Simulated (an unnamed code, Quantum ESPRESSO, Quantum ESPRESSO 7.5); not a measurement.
**Complex bands of ZrO2, fluorite type, lattice constant set to 4.767 Å**

Aim: how fast states decay in the gap of ZrO2, fluorite type, lattice constant set to 4.767 Å.

Program: Quantum ESPRESSO 7.5. Level of theory: plane-wave DFT, LDA, GBRV ultrasoft pseudopotentials (cross-check by the unnamed code with PAW datasets). Results are calculated unless marked as measured.

## Step 1: Starting point

The structure is cubic, space group Fm-3m (No. 225). The conventional cell has a = 4.767 Å, b = 4.767 Å, c = 4.767 Å, α = 90.00°, β = 90.00°, γ = 90.00°. Nearest to Zr lie 8 O at 2.06 Å. Nearest to O lie 4 Zr at 2.06 Å. Farther neighbours and most contacts between anions are not listed.

## Step 2: SCF with pw.x

pwcond needs a cell whose third axis lies along the current and stands perpendicular to the other two.

Input file scf.in:

```
&control
  prefix = 'scf'
  outdir = './out'
  pseudo_dir = './pseudo'
  calculation = 'scf'
  tprnfor = .true.
/
&system
  ibrav = 0
  nat = 6
  ntyp = 2
  ecutwfc = 40
  ecutrho = 200
  occupations = 'fixed'
  nbnd = 28
/
&electrons
  conv_thr = 1e-09
  mixing_beta = 0.6
  electron_maxstep = 120
/
ATOMIC_SPECIES
  Zr  91.2240  zr_lda_v1.uspp.F.UPF
  O   15.9990  o_lda_v1.2.uspp.F.UPF
CELL_PARAMETERS angstrom
  3.37077802591627 0.00000000000000 0.00000000000000
  0.00000000000000 3.37077802591627 0.00000000000000
  0.00000000000000 0.00000000000000 4.76700000000000
ATOMIC_POSITIONS crystal
  Zr  0.000000000000 0.000000000000 0.000000000000
  O   0.500000000000 0.000000000000 0.250000000000
  O   0.000000000000 0.500000000000 0.250000000000
  Zr  0.500000000000 0.500000000000 0.500000000000
  O   0.500000000000 0.000000000000 0.750000000000
  O   0.000000000000 0.500000000000 0.750000000000
K_POINTS automatic
  8 8 6 0 0 0
```

Command:

```bash
$ OMP_NUM_THREADS=1 mpirun -n 2 pw.x -nk 2 -in scf.in > scf.out
```

The program printed:

```text
Program PWSCF v.7.5 starts
[citation notice left out]

     Parallel version (MPI & OpenMP), running on       2 processor cores
     Number of MPI processes:                 2
     Threads/MPI process:                     1

     MPI processes distributed on     1 nodes
[...]
Current dimensions of program PWSCF are:
     Max number of different atomic species (ntypx) = 10
     Max number of k-points (npk) =  40000
     Max angular momentum in pseudopotentials (lmaxx) =  4
     Found identity + ( -0.5000 -0.5000 -0.5000) symmetry
     This is a supercell, fractional translations are disabled
     Message from routine setup:
     using ibrav=0 with symmetry is DISCOURAGED, use correct ibrav instead

     K-points division:     npool     =       2
     Subspace diagonalization in iterative solution of the eigenvalue problem:
     a serial algorithm will be used

     G-vector sticks info
     --------------------
     sticks:   dense  smooth     PW     G-vecs:    dense   smooth      PW
     Sum         657     517    161                17545    12449    2173

     Using Slab Decomposition

     bravais-lattice index     =            0
     lattice parameter (alat)  =       6.3698  a.u.
     unit-cell volume          =     365.5124 (a.u.)^3
     number of atoms/cell      =            6
     number of atomic types    =            2
     number of electrons       =        48.00
     number of Kohn-Sham states=           28
     kinetic-energy cutoff     =      40.0000  Ry
     charge density cutoff     =     200.0000  Ry
     scf convergence threshold =      1.0E-09
     mixing beta               =       0.6000
     number of iterations used =            8  plain     mixing
     Exchange-correlation= SLA  PZ   NOGX NOGC
                           (   1   1   0   0   0   0   0)

     celldm(1)=   6.369847  celldm(2)=   0.000000  celldm(3)=   0.000000
     celldm(4)=   0.000000  celldm(5)=   0.000000  celldm(6)=   0.000000

     crystal axes: (cart. coord. in units of alat)
               a(1) = (   1.000000   0.000000   0.000000 )
               a(2) = (   0.000000   1.000000   0.000000 )
               a(3) = (   0.000000   0.000000   1.414214 )

     reciprocal axes: (cart. coord. in units 2 pi/alat)
               b(1) = (  1.000000  0.000000  0.000000 )
               b(2) = (  0.000000  1.000000  0.000000 )
               b(3) = (  0.000000  0.000000  0.707107 )

     PseudoPot. # 1 for Zr read from file:
     ./pseudo/zr_lda_v1.uspp.F.UPF
     Pseudo is Ultrasoft + core correction, Zval = 12.0
     Generated by new atomic code, or converted to UPF format
     Using radial grid of  887 points,  6 beta functions with:
                l(1) =   0
                l(2) =   0
                l(3) =   1
                l(4) =   1
                l(5) =   2
                l(6) =   2
     Q(r) pseudized with  6 coefficients,  rinner =    1.200   1.200   1.200
                                                       1.200   1.200

     PseudoPot. # 2 for O  read from file:
     ./pseudo/o_lda_v1.2.uspp.F.UPF
     Pseudo is Ultrasoft + core correction, Zval =  6.0
     Generated by new atomic code, or converted to UPF format
     Using radial grid of  737 points,  5 beta functions with:
                l(1) =   0
                l(2) =   0
                l(3) =   1
                l(4) =   1
                l(5) =   2
     Q(r) pseudized with  8 coefficients,  rinner =    0.900   0.900   0.900
                                                       0.900   0.900

     atomic species   valence    mass     pseudopotential
     Zr               12.00    91.22400     Zr( 1.00)
     O                 6.00    15.99900     O ( 1.00)

     16 Sym. Ops., with inversion, found

   Cartesian axes

     site n.     atom                  positions (alat units)
         1        Zr     tau(   1) = (   0.0000000   0.0000000   0.0000000  )
         2        O      tau(   2) = (   0.5000000   0.0000000   0.3535534  )
         3        O      tau(   3) = (   0.0000000   0.5000000   0.3535534  )
         4        Zr     tau(   4) = (   0.5000000   0.5000000   0.7071068  )
         5        O      tau(   5) = (   0.5000000   0.0000000   1.0606602  )
         6        O      tau(   6) = (   0.0000000   0.5000000   1.0606602  )

     number of k points=    60
                       cart. coord. in units 2pi/alat
        k(    1) = (   0.0000000   0.0000000   0.0000000), wk =   0.0052083
        k(    2) = (   0.0000000   0.0000000   0.1178511), wk =   0.0104167
        k(    3) = (   0.0000000   0.0000000   0.2357023), wk =   0.0104167
        k(    4) = (   0.0000000   0.0000000  -0.3535534), wk =   0.0052083
        k(    5) = (   0.0000000   0.1250000   0.0000000), wk =   0.0208333
        k(    6) = (   0.0000000   0.1250000   0.1178511), wk =   0.0416667
        k(    7) = (   0.0000000   0.1250000   0.2357023), wk =   0.0416667
        k(    8) = (   0.0000000   0.1250000  -0.3535534), wk =   0.0208333
        k(    9) = (   0.0000000   0.2500000   0.0000000), wk =   0.0208333
        k(   10) = (   0.0000000   0.2500000   0.1178511), wk =   0.0416667
[...]
k(   60) = (  -0.5000000  -0.5000000  -0.3535534), wk =   0.0052083

     Dense  grid:    17545 G-vectors     FFT dimensions: (  30,  30,  45)

     Smooth grid:    12449 G-vectors     FFT dimensions: (  25,  25,  40)

     Estimated max dynamical RAM per process >      62.00 MB

     Estimated total dynamical RAM >     119.72 MB

     Check: negative core charge=   -0.000004

     Initial potential from superposition of free atoms

     starting charge      47.9964, renormalised to      48.0000

     negative rho (up, down):  1.227E-01 0.000E+00
     Starting wfcs are   42 randomized atomic wfcs

     total cpu time spent up to now is        2.1 secs

     per-process dynamical memory:    40.8 Mb

     Self-consistent Calculation

     iteration #  1     ecut=    40.00 Ry     beta= 0.60
     Davidson diagonalization with overlap
     ethr =  1.00E-02,  avg # of iterations =  2.0

     negative rho (up, down):  1.278E-01 0.000E+00

     total cpu time spent up to now is        5.0 secs

     total energy              =    -327.71963247 Ry
     estimated scf accuracy    <       2.11557904 Ry

     iteration #  2     ecut=    40.00 Ry     beta= 0.60
[...]
negative rho (up, down):  1.296E-01 0.000E+00

[...]
total energy              =    -328.30649421 Ry
     estimated scf accuracy    <       1.45930762 Ry

     iteration #  3     ecut=    40.00 Ry     beta= 0.60
[...]
negative rho (up, down):  1.312E-01 0.000E+00

[...]
total energy              =    -328.59590184 Ry
     estimated scf accuracy    <       0.01030652 Ry

     iteration #  4     ecut=    40.00 Ry     beta= 0.60
[...]
negative rho (up, down):  1.318E-01 0.000E+00

[...]
total energy              =    -328.60063965 Ry
     estimated scf accuracy    <       0.01238820 Ry

     iteration #  5     ecut=    40.00 Ry     beta= 0.60
[...]
negative rho (up, down):  1.325E-01 0.000E+00

[...]
total energy              =    -328.60307828 Ry
     estimated scf accuracy    <       0.00007115 Ry

     iteration #  6     ecut=    40.00 Ry     beta= 0.60
[...]
negative rho (up, down):  1.323E-01 0.000E+00

[...]
total energy              =    -328.60304799 Ry
     estimated scf accuracy    <       0.00082658 Ry

     iteration #  7     ecut=    40.00 Ry     beta= 0.60
[...]
negative rho (up, down):  1.323E-01 0.000E+00

[...]
total energy              =    -328.60315542 Ry
     estimated scf accuracy    <       0.00001899 Ry

     iteration #  8     ecut=    40.00 Ry     beta= 0.60
[...]
negative rho (up, down):  1.323E-01 0.000E+00

[...]
total energy              =    -328.60316085 Ry
     estimated scf accuracy    <       0.00000017 Ry

     iteration #  9     ecut=    40.00 Ry     beta= 0.60
[...]
negative rho (up, down):  1.323E-01 0.000E+00

[...]
total energy              =    -328.60316100 Ry
     estimated scf accuracy    <       0.00000010 Ry

     iteration # 10     ecut=    40.00 Ry     beta= 0.60
[...]
negative rho (up, down):  1.323E-01 0.000E+00

[...]
total energy              =    -328.60316091 Ry
     estimated scf accuracy    <       0.00000019 Ry

     iteration # 11     ecut=    40.00 Ry     beta= 0.60
[...]
negative rho (up, down):  1.323E-01 0.000E+00

[...]
End of self-consistent calculation

          k = 0.0000 0.0000 0.0000 (  1539 PWs)   bands (ev):

   -31.6384 -31.4588 -11.2087  -9.9215  -9.9215  -9.5101  -9.5101  -9.5101
    -3.4648  -1.9398  -0.0469   0.1943   8.1316   8.8655   8.8655   8.8655
    12.0000  12.0000  13.5753  13.5753  14.7873  14.7873  14.7874  15.4086
    19.1471  19.1471  19.7869  21.1534

          k = 0.0000 0.0000 0.1179 (  1566 PWs)   bands (ev):

   -31.6265 -31.4710 -11.1218  -9.8949  -9.8949  -9.6674  -9.5389  -9.5389
    -3.2070  -1.8427  -0.2199  -0.0741   8.4869   8.9888   8.9888   9.2503
    11.5111  11.5111  13.9913  13.9913  14.0259  14.7944  14.8322  14.8322
    19.2529  19.5653  19.9332  20.9767

          k = 0.0000 0.0000 0.2357 (  1582 PWs)   bands (ev):

   -31.5940 -31.5042 -10.8712 -10.0487  -9.8217  -9.8217  -9.6162  -9.6162
    -2.5355  -1.5625  -0.7644  -0.6431   9.3522   9.3522   9.4541  10.2928
    10.6891  10.6891  12.4707  13.3789  14.5643  14.5643  14.9104  14.9104
    19.5567  20.1982  20.2644  20.5373

          k = 0.0000 0.0000-0.3536 (  1538 PWs)   bands (ev):

   -31.5493 -31.5493 -10.4905 -10.4905  -9.7199  -9.7199  -9.7199  -9.7199
    -1.6543  -1.6543  -1.1366  -1.1366   9.9341   9.9341   9.9341   9.9341
    10.8461  10.8461  11.7574  11.7574  14.8726  14.8726  14.8726  14.8726
    20.0147  20.0147  20.4621  20.4621

          k = 0.0000 0.1250 0.0000 (  1555 PWs)   bands (ev):

   -31.6252 -31.4590 -11.1281 -10.0607  -9.9001  -9.7037  -9.5446  -9.5197
    -3.1825  -1.7657  -0.2336   0.0552   8.3663   8.9979   9.0005   9.2940
    11.7496  11.9791  13.3235  13.7268  14.3720  14.3779  14.8396  15.3242
    19.3518  19.5541  19.9605  21.1563

          k = 0.0000 0.1250 0.1179 (  1562 PWs)   bands (ev):

   -31.6142 -31.4703 -11.0592 -10.0194  -9.8754  -9.8682  -9.5461  -9.5382
    -2.9703  -1.6893  -0.3621  -0.1809   8.6951   9.1074   9.1097   9.6362
    11.4186  11.4656  13.7838  13.9888  14.1258  14.4409  14.4490  14.7530
    19.6123  19.7344  20.0803  20.9536

[...]
highest occupied, lowest unoccupied level (ev):    15.4086   19.1471

!    total energy              =    -328.60316094 Ry
     estimated scf accuracy    <          3.2E-10 Ry

     The total energy is the sum of the following terms:
     one-electron contribution =     -22.37280940 Ry
     hartree contribution      =      47.95732417 Ry
     xc contribution           =     -65.62157347 Ry
     ewald contribution        =    -288.56610224 Ry

     convergence has been achieved in  11 iterations

     negative rho (up, down):  1.323E-01 0.000E+00

     Forces acting on atoms (cartesian axes, Ry/au):

     atom    1 type  1   force =     0.00000000    0.00000000    0.00000000
     atom    2 type  2   force =     0.00000000    0.00000000   -0.00000358
     atom    3 type  2   force =     0.00000000    0.00000000   -0.00000358
     atom    4 type  1   force =     0.00000000    0.00000000    0.00000000
     atom    5 type  2   force =     0.00000000    0.00000000    0.00000358
     atom    6 type  2   force =     0.00000000    0.00000000    0.00000358

     Total force =     0.000007     Total SCF correction =     0.000005
     SCF correction compared to forces is large: reduce conv_thr to get better values

[...]
=------------------------------------------------------------------------------=
   JOB DONE.
=------------------------------------------------------------------------------=
```

Run time: 43 s. Hardware: 2 MPI ranks of Arm Neoverse N1, shared host; peak memory 0.2 GiB; 84 s of CPU time.

Numbers from this step:

```
free energy                          : -4470.8738 eV
valence top, on the run's zero       : 15.41 eV
conduction bottom, on the run's zero : 19.15 eV
gap by band count                    : 3.739 eV
```

The run needed 11 iterations to bring the estimated error under 1e-09 Ry.

(Continued in part 2 of 3.)

[Logs are printed without paths, hosts, clocks, repeated set-up lines and the standing remarks that a program may print on its own settings, such as how far it seeks lower states.]

[Hosts, paths, dates, database ids (printed as entryN), source tags and the programs' standing remarks are cut or masked in the printed files.]

[Maps of the electrostatic potential energy from the unnamed code leave out the sawtooth potential of an applied field or a dipole correction, so their vacuum need not be flat; planar profiles and work functions include it.]
